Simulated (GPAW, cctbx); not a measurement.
## Bonding in Na2CuAuI6 as X-rays see it

Aim: compute the bonding part of the density of Na2CuAuI6, find which reflections carry it, and see how it biases an ordinary refinement.

The cell comes from substitution in a known structure type and wasn't matched to any measured phase. All numbers below are calculated.

### 1. Relax the structure

The density hangs on the geometry, so cell and atoms are relaxed first, with the symmetry held. The cutoff is set higher than for the density because stress converges slowly with plane waves.

Settings: GPAW 26.7.0, PBE, 570 eV, 2×2×2 k-points, Fermi–Dirac width 0.05 eV, BFGS to 0.03 eV/Å.

```text
cell
1.0
     0.000000000    5.790500000    5.790500000
     5.790500000    0.000000000    5.790500000
     5.790500000    5.790500000    0.000000000
Au I Cu Na
1 6 1 2
Direct
0.000000000 0.000000000 0.000000000
0.735500000 0.735500000 0.264500000
0.735500000 0.264500000 0.735500000
0.264500000 0.735500000 0.264500000
0.264500000 0.735500000 0.735500000
0.264500000 0.264500000 0.735500000
0.735500000 0.264500000 0.264500000
0.500000000 0.500000000 0.500000000
0.250000000 0.250000000 0.250000000
0.750000000 0.750000000 0.750000000
```

```console
$ OMP_NUM_THREADS=1 mpirun -n 4 gpaw python run.py > gpaw.log
```

```text
BFGS:    0      -22.001576        0.695702
BFGS:    1      -22.043439        0.642500
BFGS:    2      -22.315453        0.216977
BFGS:    3      -22.317801        0.215603
BFGS:    4      -22.329510        0.191732
BFGS:    5      -22.346865        0.120838
BFGS:    6      -22.359656        0.088199
BFGS:    7      -22.363512        0.020332
cell  8.0350 8.0350 8.0350  60.00 60.00 60.00
volume 366.809 A^3, largest force 0.021 eV/A, largest stress 0.02 GPa
```

After 7 steps the volume has changed by -5.5 % and the energy by -0.362 eV; the largest stress left is 0.02 GPa. It took 2.4 min on 4 cores of Arm Neoverse V1 (shared host), peak memory 1.2 GiB.

Relaxed structure: Fm-3m (no. 225), a = 11.3632 Å, b = 11.3632 Å, c = 11.3632 Å, α = 90.00°, β = 90.00°, γ = 90.00°.

```
atom  mult.    x    y       z
 Au1      4    0    0       0
  I1     24    0    0  0.7462
 Cu1      4  1/2    0       0
 Na1      8  1/4  3/4     3/4
```

### 2. Density and charge transfer

X-rays see the whole electron density, so the PAW density is rebuilt with its core regions. Subtracting spherical free atoms from the same code cancels the cores and leaves the deformation density Δρ, the part due to bonding.

Settings: PBE, 450 eV, 3×3×3 k-points, Fermi–Dirac width 0.05 eV; primitive cell of 10 atoms.

```console
$ OMP_NUM_THREADS=1 mpirun -n 4 gpaw python run.py > gpaw.log
```

```text
|iter:   1|       0s |  -24.863443 | -0.12 |       |
|iter:   2|       1s |  -23.580733 | -1.46 | -1.16 |
|iter:   3|       2s |  -22.846436 | -1.84 | -1.27 |
...
|iter:   9|      10s |  -22.375690c| -5.52 | -3.14 |
|iter:  10|      11s |  -22.375709c| -6.07 | -3.51 |
|iter:  11|      12s |  -22.375709c| -7.47c| -4.42c|
```

```text
grid (80, 80, 80)  electrons 448.000  moved by bonding 1.631 e
deformation density beyond 0.5 A of the nuclei: max 0.050, min -0.251 e/A^3
atom        x       y       z   Voronoi charge  moment
Au1    0.0000  0.0000  0.0000      0.132       0.00
I 2    0.7462  0.7462  0.2538     -0.168       0.00
I 3    0.7462  0.2538  0.7462     -0.168       0.00
I 4    0.2538  0.7462  0.2538     -0.168       0.00
I 5    0.2538  0.7462  0.7462     -0.168       0.00
I 6    0.2538  0.2538  0.7462     -0.168       0.00
I 7    0.7462  0.2538  0.2538     -0.168       0.00
Cu8    0.5000  0.5000  0.5000      0.104       0.00
Na9    0.2500  0.2500  0.2500      0.386       0.00
Na10   0.7500  0.7500  0.7500      0.386       0.00
mean inner potential of superposed free atoms 11.866 V
total magnetic moment 0.000 muB
```

Deformation density in a plane through the shortest contact of the I atom at the origin, in 0.01 e/Å³ (clipped at ±99); x from -1.6 to 4.4 Å, y from 2.4 down to -2.4 Å:

```text
  1   1   0   0   0   0   0   1   2   1  -1   .  -1   1   2   1
  0   0   0   0   0   0   0   0   0  -1  -3  -5  -3  -1   0   0
  0   0   0   1   1   1   0   0   0   1   1   1   1   0   0   0
  1   0   0   2   3   2   0   0   0   1   2   2   2   1   1   0
  1   1  -1   1   3   1  -1   1   1   0  -2  -6  -2   0   1   0
  2   1  -4  -1   .  -1  -3   1   2  -2  -5   .  -5  -2   2   1
  3   1  -5   .   .   .  -5   1   2  -6   .   .   .  -5   2   1
  2   1  -4  -1   .  -1  -3   1   2  -2  -5   .  -5  -2   2   1
  1   1  -1   1   3   1  -1   0   1   0  -2  -6  -2   0   1   1
  1   0   0   2   3   2   0   0   1   1   2   2   2   1   0   0
  0   0   0   1   1   1   0   0   0   0   1   1   1   1   0   0
  0   0   0   0   0   0   0   0   0  -1  -3  -5  -3  -1   0   0
  1   1   0   0   0   0   0   1   2   1  -1   .  -1   1   2   1
```

Atoms in or within 0.15 Å of the plane: I (0.0, 0.0), Cu (2.8, 0.0) Å. Dots mark points within about 0.45 Å of a nucleus; large values next to them are atomic features.

I gains most (-0.17 e) and Na loses most (+0.39 e), as electronegativity suggests. Such charges fall far short of formal ones, since overlapping free atoms already put density on their neighbours. Along the shortest contact from the I atom at the map's origin, I–Cu at 2.80 Å, Δρ is +0.03 e/Å³ at the midpoint: little piles up between the atoms. At the midpoints of other shortest contacts it is +0.03 (Au–I, 2.88 Å) e/Å³. Point values carry grid noise of about 0.01 e/Å³. The run needed 11 iterations, 23 s.

### 3. Structure factors

The Fourier components of Δρ, added to those of the free atoms, give the static X-ray structure factors; the Mott–Bethe relation turns them into the Fourier components V of the potential that fast electrons feel.

```text
static structure factors of the conventional cell: F in electrons, V (Mott-Bethe) in volts
   h  k  l      d  |F| table  |F| free   |F| DFT   change   |V| free  |V| DFT  change %
   1  1  1  6.5605   166.267   166.180   166.017   -0.162     0.443    0.465      4.9
   0  2  0  5.6816   733.746   733.461   734.411    0.949     3.532    3.436     -2.7
   0  2  2  4.0175    94.690    94.059    91.007   -3.052     0.147    0.301    104.6
   1  3  1  3.4261   193.608   193.729   193.738    0.008     0.602    0.602     -0.1
   2  2  2  3.2803   777.684   778.836   780.124    1.287     4.965    4.921     -0.9
   0  4  0  2.8408  1496.427  1496.264  1495.141   -1.123     7.406    7.435      0.4
   1  3  3  2.6069   217.508   217.937   217.988    0.051     0.698    0.697     -0.2
   0  4  2  2.5409   636.852   636.601   635.798   -0.803     2.621    2.637      0.6
   2  4  2  2.3195    89.140    87.818    88.240    0.422     0.121    0.114     -5.9
   3  3  3  2.1868   239.809   240.346   240.417    0.071     0.764    0.763     -0.1
   1  5  1  2.1868   115.336   115.786   115.749   -0.037     0.196    0.196      0.3
   0  4  4  2.0087  1343.732  1343.123  1341.643   -1.480     5.609    5.628      0.3
   1  5  3  1.9207   142.151   142.573   142.629    0.057     0.311    0.310     -0.2
   2  4  4  1.8939   579.848   579.455   578.516   -0.939     2.074    2.085      0.5
```

The largest X-ray change is -3.05 e on 022, 3.2 % of |F|. For electrons V goes as (Z − F)/g², so a change of F counts against Z − F, which is small at low angle and wherever the atoms' terms cancel: |V| of 022 moves by +104.6 % (0.15 to 0.30 V) against -3.2 % in |F|. The last three rows still change by up to 1.48 e; the table stops while the angles are still low. The tabulated Hartree–Fock atoms differ from the free DFT atoms by up to 1.32 e, so the choice of reference atom matters too.

### 4. The functional ladder

The same geometry is run with other functionals, to see whether the bonding signal is larger than the spread between approximations. Free atoms are LDA for LDA and PBE otherwise; meta-GGAs and hybrids keep PBE cores. Any other changed setting is in the row's label.

```
 run  ΔF 022 (e)  ΔF 044 (e)  ΔF 222 (e)  q(I) (e)  moved (e)  time
 PBE      -3.052      -1.480      +1.287    -0.168      1.631  23 s
 LDA      -2.917      -1.415      +0.952    -0.156      1.577  21 s
SCAN      -3.055      -1.383      +1.292    -0.173      1.735  47 s
```

At the base's settings ΔF(022) spans -3.055 to -2.917 e, a spread of 5 % of the PBE value; over the three listed reflections the spread is at most 26 %, so the sign holds and the size hangs on the functional. Times are from shared hosts.

### 5. Refining ordinary atoms against data with bonding

Routine crystallography fits spherical atoms. To see the bias, intensities are simulated from tabulated atoms plus the DFT change ΔF, so that bonding alone can misfit (16864 reflections of the full sphere, merged to the counts below, to 0.45 Å, 0.5 % proportional noise plus counting noise, assumed isotropic U as listed, Δρ smeared by the mean U) and refined with cctbx over different ranges.

```
                    range  data      R1  GooF  U Au1 (true 0.0051)  U I1 (true 0.006)  U Cu1 (true 0.0076)  U Na1 (true 0.0102)  largest shift (Å)  Δρ max, min (e/Å³)
                 all data   482  0.0030  1.03               0.0051             0.0060               0.0076               0.0102             0.0000         0.33, -0.29
 low resolution, d > 0.84    95  0.0021  1.07               0.0051             0.0060               0.0078               0.0104             0.0001         0.15, -0.11
     high order, d < 0.75   355  0.0036  1.02               0.0051             0.0060               0.0076               0.0102             0.0000         0.24, -0.25
occupancies free, d > 0.7   149  0.0020  1.01               0.0051             0.0060               0.0074               0.0099             0.0000         0.18, -0.10
```

With all data GooF is 1.03, so at this noise the bonding hardly shows; the top residual peak lies 1.36 Å from I and 1.44 Å from Cu, between them. No U is off by more than 3 s.u. at low resolution. With Au1 held at 1 and the scale free, the other occupancies refine to I1 1.000(0.001), Cu1 0.995(0.002) and Na1 0.992(0.004), within three s.u. of full.

### 6. Answer

Bonding moves 1.63 e in the primitive cell of Na2CuAuI6 and changes the structure factors of the conventional cell in the table above by at most 3.05 e (022, 3.2 %). The shortest bond, I–Cu, has Δρ = +0.03 e/Å³ at its midpoint. At the base's settings ΔF(022) spans -3.055 to -2.917 e, a spread of 5 % of the PBE value; over the three listed reflections the spread is at most 26 %, so the sign holds and the size hangs on the functional. With all data GooF is 1.03, so at this noise the bonding hardly shows. Limits: static density, frozen cores, no spin–orbit coupling.

[Outputs are excerpts: Python notices, other lines and further rows are left out; steps that failed or that the build refused (PBEsol, TPSS) are not shown.]

[Logs are printed without paths, hosts, clocks, repeated set-up lines and the standing remarks that a program may print on its own settings, such as how far it seeks lower states.]
